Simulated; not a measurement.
# Simulated STM of Sc2CCl2 MXene, 2 layers, AA

What would an STM show on Sc2CCl2 MXene, 2 layers, AA at several biases?

Calculated with an electronic-structure code; plane-wave DFT, PBE-D3(BJ), built-in PAW, in the first sound run; inputs show where later runs differ.

## (1) Set-up

The cell holds 10 atoms: 4 Cl, 4 Sc and 2 C. Cell: a = 3.226 Å, b = 3.226 Å, c = 61.358 Å, α = 90.0°, β = 90.0°, γ = 120.0°. Vacuum lies along c.

## (2) Relaxing the slab

The starting cell is a guess, so the in-plane lattice and the atoms are relaxed first, with the slab cut off from its images along the normal.

The input, input.yaml:

```yaml
crystal:
  lattice:
    - [3.22608, 0.0, 0.0]
    - [-1.61304, 2.7938672346, 0.0]
    - [0.0, 0.0, 61.3582525155]
  atoms:
    - { symbol: Cl, position: [0.3333333333, 0.6666666667, 0.3764774754] }
    - { symbol: Sc, position: [0.6666666667, 0.3333333333, 0.4048622132] }
    - { symbol: C, position: [0.0, 0.0, 0.4256079999] }
    - { symbol: Sc, position: [0.3333333333, 0.6666666667, 0.4463537866] }
    - { symbol: Cl, position: [0.6666666667, 0.3333333333, 0.4747385244] }
    - { symbol: Cl, position: [0.3333333333, 0.6666666667, 0.5252614756] }
    - { symbol: Sc, position: [0.6666666667, 0.3333333333, 0.5536462134] }
    - { symbol: C, position: [0.0, 0.0, 0.5743920001] }
    - { symbol: Sc, position: [0.3333333333, 0.6666666667, 0.5951377868] }
    - { symbol: Cl, position: [0.6666666667, 0.3333333333, 0.6235225246] }
  periodic: [true, true, false]
kpoints:
  mp_grid: { grid: [10, 10, 1] }
hamiltonian:
  xc: pbe
  dispersion: d3bj
scf:
  occupations: { method: fermi_dirac, width: 0.05 }
  convergence: { dr2_threshold: 1.0e-09 }
relax:
  f_tol: 0.015
  max_steps: 90
  cell: {}
output:
  write_potential: true
  write_density: true
  volumetric_format: npy
```

Started as:

```
dft run input.yaml --threads 4 --pin off --max-ram 6144MiB --backend cpu --events-out ev --progress --plain --runs-dir out
```

Numbers of over 12 decimals in the logs are rounded to 6 here.

What it wrote:

```text
Warning: relax.cell: scf.convergence.dr2_threshold = 1e-9 eV is looser than the 1.57993440476e-10 eV advised for a relaxation that steers and ends on the stress (1e-10 eV for each atom of the cell: 10, times the square of relax.cell.stress_2d_tol = 0.05 N/m over 25.2 Å (the atoms' height at the walk's start and 5 Å past either face), 1.987e-2 GPa, over a crystal's default 0.05). What an SCF threshold leaves in a stress goes as its square root, and in the free energy as the threshold itself, and one threshold admits the most on a small cell: [figures from the program's tests cut] Set scf.convergence.dr2_threshold to 1.57993440476e-10 eV or tighter. [rest of the remark cut]
Engine: dft, aarch64-unknown-linux-gnu
Pseudopotentials: kind: paw
Pseudopotential: Cl, paw, valence charge 7, recommended cutoff 420 eV (normal), Cl.paw
Pseudopotential: Sc, paw, valence charge 11, recommended cutoff 420 eV (normal), Sc.paw
Pseudopotential: C, paw, valence charge 4, recommended cutoff 420 eV (normal), C.paw
Functional definition: PBE
  parameter kappa = 0.804
  parameter beta = 0.066725
  exchange = pbe_x(kappa = kappa, mu = beta*pi^2/3)
  correlation = pbe_c(beta = beta)
Crystal: 10 atoms, lattice volume = 553.037 Å³
Basis set: ecut = 420 eV, 11005 PW (Γ), exchange–correlation on 48×48×864 points (8 copies of the dense FFT grid, shifted against one another)
Bands: 50, of which v1, the nominal top of the filled ones, is band 40 counted from 1 (39 counted from 0)
Symmetry: 12 space group operations
Space group: P-3m1 (ITA 164), of the structure as read, at distance tolerance 8.2e-5 Å
k-points: 14 of 100
Non-local potential: Cl, projectors of the file, l = 0: 2, l = 1: 2, l = 2: 2
Non-local potential: Sc, projectors of the file, l = 0: 3, l = 1: 2, l = 2: 3, l = 3: 1
Non-local potential: C, projectors of the file, l = 0: 2, l = 1: 2, l = 2: 1
PAW form: soft (Blöchl's): semilocal exchange-correlation on the pseudo side does not see the compensation charge
PAW one-centre angular grid: Cl, 110 points (default); XC on 64 Gauss nodes
PAW one-centre angular grid: Sc, 590 points (default); XC on 64 Gauss nodes
PAW one-centre angular grid: C, 110 points (default); XC on 64 Gauss nodes
Initial density: superposition of atomic densities (neutral atoms: chi_scale 0, normalization atom), corrected by the library's trained network
Initial wavefunctions: pseudopotential atomic-orbital guess
Functional: x = pbe(κ = 0.804, μ = 0.219515), c = pbe(β = 0.066725)
SCF iter   1: F=—  HF=-13380.610009 eV  |F-HF|=—  |Δ(HF+E_count)|=         —  Δρ=2.02e-3  dr2=1.15e-1  ethr=1.77e-3  ⟨swp⟩=10.4  Hψ=4016  notcnv=0  defer=9
preconditioner: auto → LDOS  [insulator: Δε(μ)=0.388 eV  Ē_g=8.786 eV  σ=0.050 eV  W_gap=0.96  n_scr=38 (ndim 8)  ℏωp=10.9 eV  f_vac=0.698  D(μ)=0.08/eV (n_scr^D=2)  ε∞_Penn≈2.6  β→1.0]
SCF iter   2: F=—  HF=-13380.690774 eV  |F-HF|=—  |Δ(HF+E_count)|=   8.08e-2  Δρ=4.03e-3  dr2=5.30e-1  ethr=1.43e-4  ⟨swp⟩=5.1  Hψ=1818  notcnv=0  defer=57
SCF iter   3: F=—  HF=-13380.591750 eV  |F-HF|=—  |Δ(HF+E_count)|=   9.90e-2  Δρ=5.18e-4  dr2=3.36e-3  ethr=1.43e-4  ⟨swp⟩=4.9  Hψ=1456  notcnv=0  defer=57
SCF iter   4: F=—  HF=-13380.591353 eV  |F-HF|=—  |Δ(HF+E_count)|=   3.96e-4  Δρ=2.76e-4  dr2=7.86e-4  ethr=4.20e-6  ⟨swp⟩=3.0  Hψ=1424  notcnv=0  defer=57
SCF iter   5: F=—  HF=-13380.591218 eV  |F-HF|=—  |Δ(HF+E_count)|=   1.35e-4  Δρ=4.75e-5  dr2=1.74e-5  ethr=9.83e-7  ⟨swp⟩=2.7  Hψ=1195  notcnv=0  defer=57
SCF iter   6: F=—  HF=-13380.591177 eV  |F-HF|=—  |Δ(HF+E_count)|=   4.09e-5  Δρ=3.24e-5  dr2=2.01e-5  ethr=2.17e-8  ⟨swp⟩=3.2  Hψ=1466  notcnv=0  defer=57
SCF iter   7: F=—  HF=-13380.591174 eV  |F-HF|=—  |Δ(HF+E_count)|=   2.63e-6  Δρ=1.21e-5  dr2=9.61e-7  ethr=2.17e-8  ⟨swp⟩=3.0  Hψ=1073  notcnv=0  defer=57
SCF iter   8: F=—  HF=-13380.591191 eV  |F-HF|=—  |Δ(HF+E_count)|=   1.72e-5  Δρ=2.59e-6  dr2=4.11e-8  ethr=1.20e-9  ⟨swp⟩=3.0  Hψ=1418  notcnv=0  defer=57
SCF iter   9: F=—  HF=-13380.591191 eV  |F-HF|=—  |Δ(HF+E_count)|=   5.14e-8  Δρ=8.75e-7  dr2=4.74e-9  ethr=5.14e-11  ⟨swp⟩=3.3  Hψ=1540  notcnv=0  defer=57
SCF iter  10: F=-13380.591191 eV  HF=-13380.591191 eV  |F-HF|=4.01e-9  |Δ(HF+E_count)|=   1.29e-8  Δρ=2.05e-7  dr2=2.84e-10  ethr=1.25e-12  ⟨swp⟩=11.1  Hψ=5362  notcnv=0
SCF 1 converged in 10 iterations: F = -13380.591191 eV  dr2 = 2.84e-10
  greatest PAW one-centre occupation: 0.998 electrons in one spin orbital (limit 2), on the Sc atom at site 8 (counted from 0), in its partial waves of l = 0
relax step   1: F+E_penalty+E_count = -13380.59119148 eV  Δ(F+E_penalty+E_count) = +0.000e0 eV  max|allowed force component| = 2.289e-1 eV/Å  Δτ_max = 0.0000 Å  P = +24.590 N/m  Ω = 553.037 Å³  fix = [c, alpha, beta]  reactions: c +0.000 N/m  (10 SCF iters, accepted)
Crystal: 10 atoms, lattice volume = 608.241 Å³
Basis set: ecut = 420 eV, 11977 PW (Γ), exchange–correlation on 48×48×864 points (8 copies of the dense FFT grid, shifted against one another)
Initial density: handed on by an earlier stage of this run
Initial wavefunctions: those handed on with the density
iter 1 solved again at ethr=3.79e-4 eV; its pass at ethr=3.10e-3 eV (dr2=3.03e-1 eV) is discarded
SCF iter   1: F=—  HF=-13381.349340 eV  |F-HF|=—  |Δ(HF+E_count)|=         —  Δρ=4.86e-3  dr2=3.02e-1  ethr=3.79e-4  ⟨swp⟩=3.6  Hψ=4798  notcnv=0  defer=3
preconditioner: auto → Resta (q_TF=auto, 1.946 Å⁻¹)  ε∞=2.4  [insulator: Δε(μ)=0.803 eV  Ē_g=8.731 eV  σ=0.050 eV  W_gap=1.00  n_scr=36 (ndim 8)  ℏωp=10.4 eV  f_vac=0.706  D(μ)=0.00/eV (n_scr^D=0)  ε∞_Penn≈2.4  vacuum switching on, ρ_ref=5.5e-3 e/Å³]
SCF iter   2: F=—  HF=-13381.308876 eV  |F-HF|=—  |Δ(HF+E_count)|=   4.05e-2  Δρ=3.30e-3  dr2=7.45e-2  ethr=3.78e-4  ⟨swp⟩=3.5  Hψ=1183  notcnv=0  defer=2
SCF iter   3: F=—  HF=-13381.298152 eV  |F-HF|=—  |Δ(HF+E_count)|=   1.07e-2  Δρ=1.41e-3  dr2=1.20e-2  ethr=9.31e-5  ⟨swp⟩=3.0  Hψ=1320  notcnv=0  defer=62
SCF iter   4: F=—  HF=-13381.298479 eV  |F-HF|=—  |Δ(HF+E_count)|=   3.27e-4  Δρ=4.46e-4  dr2=2.25e-3  ethr=1.49e-5  ⟨swp⟩=2.7  Hψ=1092  notcnv=0  defer=62
SCF iter   5: F=—  HF=-13381.298360 eV  |F-HF|=—  |Δ(HF+E_count)|=   1.19e-4  Δρ=1.80e-4  dr2=3.64e-4  ethr=2.81e-6  ⟨swp⟩=2.9  Hψ=1182  notcnv=0  defer=62
SCF iter   6: F=—  HF=-13381.298382 eV  |F-HF|=—  |Δ(HF+E_count)|=   2.18e-5  Δρ=9.88e-5  dr2=2.78e-4  ethr=4.56e-7  ⟨swp⟩=3.0  Hψ=1044  notcnv=0  defer=62
SCF iter   7: F=—  HF=-13381.298369 eV  |F-HF|=—  |Δ(HF+E_count)|=   1.21e-5  Δρ=4.43e-5  dr2=3.63e-5  ethr=3.47e-7  ⟨swp⟩=2.4  Hψ=872  notcnv=0  defer=62
[...]
SCF iter  11: F=-13381.365308 eV  HF=-13381.365308 eV  |F-HF|=3.40e-10  |Δ(HF+E_count)|=  4.51e-10  Δρ=2.08e-7  dr2=6.13e-10  ethr=1.25e-12  ⟨swp⟩=11.2  Hψ=5238  notcnv=0
SCF 3 converged in 11 iterations: F = -13381.365308 eV  dr2 = 6.13e-10
relax step   3: F+E_penalty+E_count = -13381.36530816 eV  Δ(F+E_penalty+E_count) = -6.684e-2 eV  max|allowed force component| = 2.588e-1 eV/Å  Δτ_max = 0.1357 Å  P = -1.244 N/m  Ω = 619.849 Å³  energy of the carried Pulay correction = -8.588e-3 eV  fix = [c, alpha, beta]  reactions: c -0.000 N/m  (11 SCF iters, accepted)
[...]
relax step   4: F+E_penalty+E_count = -13381.37700115 eV  Δ(F+E_penalty+E_count) = -1.169e-2 eV  max|allowed force component| = 2.207e-2 eV/Å  Δτ_max = 0.0399 Å  P = -0.133 N/m  Ω = 618.055 Å³  energy of the carried Pulay correction = -8.371e-3 eV  fix = [c, alpha, beta]  reactions: c -0.000 N/m  (11 SCF iters, accepted)
[...]
relax step   5: F+E_penalty+E_count = -13381.37740728 eV  Δ(F+E_penalty+E_count) = -4.061e-4 eV  max|allowed force component| = 7.088e-3 eV/Å  Δτ_max = 0.0246 Å  P = +0.005 N/m  Ω = 617.959 Å³  energy of the carried Pulay correction = -8.359e-3 eV  fix = [c, alpha, beta]  reactions: c +0.000 N/m  (10 SCF iters, accepted)
[...]
relax step   6: F+E_penalty+E_count = -13381.39107530 eV  Δ(F+E_penalty+E_count) = -1.367e-2 eV  max|allowed force component| = 7.229e-3 eV/Å  Δτ_max = 0.0000 Å  P = +0.186 N/m  Ω = 617.959 Å³  fix = [c, alpha, beta]  reactions: c +0.000 N/m  stress off target by 1.86e-1 N/m on what of the cell is left free  SCF on the basis re-selected at this cell (its energy is not comparable with the rows above)  (8 SCF iters)
[...]
relax step   7: F+E_penalty+E_count = -13381.39108267 eV  Δ(F+E_penalty+E_count) = -7.370e-6 eV  max|allowed force component| = 2.859e-3 eV/Å  Δτ_max = 0.0019 Å  P = +0.036 N/m  Ω = 618.511 Å³  energy of the carried Pulay correction = -6.382e-5 eV  fix = [c, alpha, beta]  reactions: c +0.000 N/m  (8 SCF iters, accepted)
iter 1 solved again at ethr=4.59e-8 eV; its pass at ethr=3.10e-3 eV (dr2=3.67e-5 eV) is discarded
SCF iter   1: F=—  HF=-13381.391078 eV  |F-HF|=—  |Δ(HF+E_count)|=         —  Δρ=1.40e-6  dr2=2.21e-9  ethr=4.59e-8  ⟨swp⟩=7.2  Hψ=7112  notcnv=0
eigensolver tolerance schedule: the retry pair's looser diagonalisation over-reported the residual by 16581.85 of it (diagonalisation noise at 0.33 of the residual, at the tolerance the schedule requests for it); recorded, not acted on — ethr = c·dr2/N_el stays at c = 1.0e-1
preconditioner: auto → Resta (q_TF=auto, 1.940 Å⁻¹)  ε∞=2.4  [insulator: Δε(μ)=0.832 eV  Ē_g=8.673 eV  σ=0.050 eV  W_gap=1.00  n_scr=36 (ndim 8)  ℏωp=10.3 eV  f_vac=0.707  D(μ)=0.00/eV (n_scr^D=0)  ε∞_Penn≈2.4  vacuum switching on, ρ_ref=5.5e-3 e/Å³]
SCF iter   2: F=—  HF=-13381.391131 eV  |F-HF|=—  |Δ(HF+E_count)|=   5.37e-5  Δρ=7.82e-7  dr2=1.83e-9  ethr=2.77e-12  ⟨swp⟩=6.1  Hψ=2895  notcnv=0
SCF iter   3: F=-13381.391135 eV  HF=-13381.391133 eV  |F-HF|=2.72e-6  |Δ(HF+E_count)|=   1.24e-6  Δρ=5.45e-7  dr2=3.31e-10  ethr=1.25e-12  ⟨swp⟩=16.4  Hψ=5879  notcnv=0
SCF 8 converged in 3 iterations: F = -13381.391135 eV  dr2 = 3.31e-10
relax step   8: F+E_penalty+E_count = -13381.39113536 eV  Δ(F+E_penalty+E_count) = -5.269e-5 eV  max|allowed force component| = 2.854e-3 eV/Å  Δτ_max = 0.0000 Å  P = +0.036 N/m  Ω = 618.511 Å³  fix = [c, alpha, beta]  reactions: c +0.000 N/m  stress off target by 3.57e-2 N/m on what of the cell is left free  SCF on the basis re-selected at this cell (its energy is not comparable with the rows above)  (3 SCF iters)
basis re-selected at this cell: Δ(F+E_penalty+E_count) = -5.269e-5 eV, ΔP = +0.000 N/m vs the last step (what re-selecting the basis moved, of the pressure what is left beyond the Pulay correction that the steps carried, after the strain that the cell walked since its last selection, with what the two solves' SCF thresholds leave and, on support functions, any second-order correction that the steps lacked; it is no m [...]
WARN: The output density's exchange-correlation potential varies sharply where the density is thin. Do not read a vacuum level from v_tot or v_xc, or from such a field of the output density. On a cell that repeats whose density bears no net charge and no dipole along the vacuum's axis use v_es (v_loc + v_h of the components); under efield.dipole_correction with no amplitude use v_es + v_field, which holds any externa [...]
SCF converged after 3 iterations
Free energy (F): -13381.391135 eV
Harris-Foulkes:  -13381.391133 eV  (|F-HF|=2.72e-6)
Internal energy: -13381.391109 eV  (E = F + TS)
E sigma→0 (E₀):  -13381.391122 eV
Entropy (-TS):   -0.000027 eV (-0.003 meV/atom)
Fermi energy:    -5.525691 eV
--- Per-component energies (eV) ---
  E_band       = -1760.352104
  E_kinetic    = 1874.205608
  E_local      = -564626.181280  (includes V_loc(G=0)·N_el)
  E_nonlocal   = 489.313427
  E_hartree    = 281047.769159
  E_xc         = -949.759007
  E_vxc        = -1134.364296  (∫ρ·V_xc dr)
  E_paw        = -6653.534972  (= ΣΔE_a)
  E_vpaw       = -458.860225  (= ΣTr[D̂ρ^β])
  E_aug_tail   = 0.000412  (compensation charges beyond the density's cutoff)
  E_ewald      = 275439.534754
  E_disp       = -2.739209  (pairwise vdW)
  E_smearing   = -0.000027  (= −TS)
  E_closure    = 0.000000  (closes the sum)
  Σ components = -13381.391135   (vs F -13381.391135, Δ=0.00e0)
--- Forces (eV/Å), atoms counted from 1 ---
  atom   1  Cl     0.00000000     0.00000000    -0.00032365
  atom   2  Sc    -0.00000000    -0.00000000    -0.00033624
  atom   3  C      0.00000000     0.00000000     0.00153457
  atom   4  Sc     0.00000000     0.00000000    -0.00285354
  atom   5  Cl    -0.00000000    -0.00000000     0.00239249
  atom   6  Cl     0.00000000     0.00000000    -0.00239249
  atom   7  Sc    -0.00000000    -0.00000000     0.00285354
  atom   8  C      0.00000000    -0.00000000    -0.00153457
  atom   9  Sc    -0.00000000     0.00000000     0.00033624
  atom  10  Cl     0.00000000    -0.00000000     0.00032365
  max |Σ_I F_I| component: 5.54e-17 eV/Å
--- 2D stress c σ (N/m, compression-positive) ---
        0.035719       0.000000      -0.000000
        0.000000       0.035719       0.000000
       -0.000000       0.000000       0.000000
  P = ½ c Tr σ = 0.0357 N/m
--- Band table (eV; the first three rows and the last of 14) ---
  k-point 0: bands = [... 36 lower, -5.9586, -5.9586, -5.9467, -5.9467, -3.4373, -3.4373, -3.4339, -3.4339, ... 6 higher]
  k-point 1: bands = [... 36 lower, -6.2813, -6.2545, -6.0398, -6.0280, -3.6314, -3.6228, -3.2749, -3.2695, ... 6 higher]
  k-point 2: bands = [... 36 lower, -6.7738, -6.6931, -6.1713, -6.1625, -4.1316, -4.1023, -2.8722, -2.8646, ... 6 higher]
  k-point 13: bands = [... 36 lower, -7.2934, -7.2841, -6.5460, -6.5392, -3.1297, -3.0619, -2.9654, -2.9612, ... 6 higher]
  the weakly bound empty levels are not read free of the cell's end (no_gap_told)
--- Relaxed structure (6 steps of the walk, 6 accepted, 2 SCFs on fresh bases) ---
  F+E_penalty+E_count = -13381.39113536 eV   max|allowed force component| = 2.854e-3 eV/Å   (the final SCF, on the basis selected at the relaxed cell)
  cell:  # Å, volume = 618.5108 Å³
    - [3.411708, 0.0, 0]
    - [-1.705854, 2.954626, 0]
    - [0, 0, 61.3582525155]
  atoms:
    - { symbol: Cl, position: [0.333333, 0.666667, 0.380591] }
    - { symbol: Sc, position: [0.666667, 0.333333, 0.407815] }
    - { symbol: C, position: [5.322659568508985e-18, 0, 0.427791] }
    - { symbol: Sc, position: [0.333333, 0.666667, 0.447768] }
    - { symbol: Cl, position: [0.666667, 0.333333, 0.474890] }
    - { symbol: Cl, position: [0.333333, 0.666667, 0.525110] }
    - { symbol: Sc, position: [0.666667, 0.333333, 0.552232] }
    - { symbol: C, position: [-5.322659568508988e-18, 0, 0.572209] }
    - { symbol: Sc, position: [0.333333, 0.666667, 0.592185] }
    - { symbol: Cl, position: [0.666667, 0.333333, 0.619409] }
```

Run time: 52 s. Hardware: 4 threads of Arm Neoverse V2, shared host; peak memory 1.4 GiB; 3.3 min of CPU time.

Step by step:

```tsv
step	energy less that of the first step (eV)	largest force component (eV/Å)	volume (Å³)
1	0.0000	0.2289	553.04
2	-0.7073	0.7503	608.24
3	-0.7741	0.2588	619.85
4	-0.7858	0.0221	618.06
5	-0.7862	0.0071	617.96
6*	-0.7999	0.0072	617.96
7	-0.7999	0.0029	618.51
8*	-0.7999	0.0029	618.51
```

Relaxation steps marked * repeat the geometry before them on a plane-wave basis chosen anew for their cell, so energy and pressure can jump there.

The run keeps the 12 symmetry operations that it works with, so distortions that break them were not tested.

```tsv
cell as run	before	after	change
a (Å)	3.226	3.412	+5.8 %
b (Å)	3.226	3.412	+5.8 %
```

The atoms that moved most (Å, along periodic axes as changes of fractional coordinates times the final cell, across vacuum about the mean position):

```tsv
atom	dx	dy	dz	length
Cl10	0.000	0.000	-0.252	0.252
Cl1	0.000	0.000	0.252	0.252
Sc2	0.000	0.000	0.181	0.181
Sc9	0.000	0.000	-0.181	0.181
C3	0.000	0.000	0.134	0.134
C8	0.000	0.000	-0.134	0.134
Sc7	0.000	0.000	-0.087	0.087
Sc4	0.000	0.000	0.087	0.087
```

The lattice constant a goes from 3.226 to 3.412 Å.

[end of part 1 of 4]

[Logs are printed without paths, hosts, clocks, repeated set-up lines and the standing remarks that a program may print on its own settings, such as how far it seeks lower states.]

[Hosts, paths, dates, database ids (printed as entryN), source tags and the programs' standing remarks are cut or masked in the printed files.]
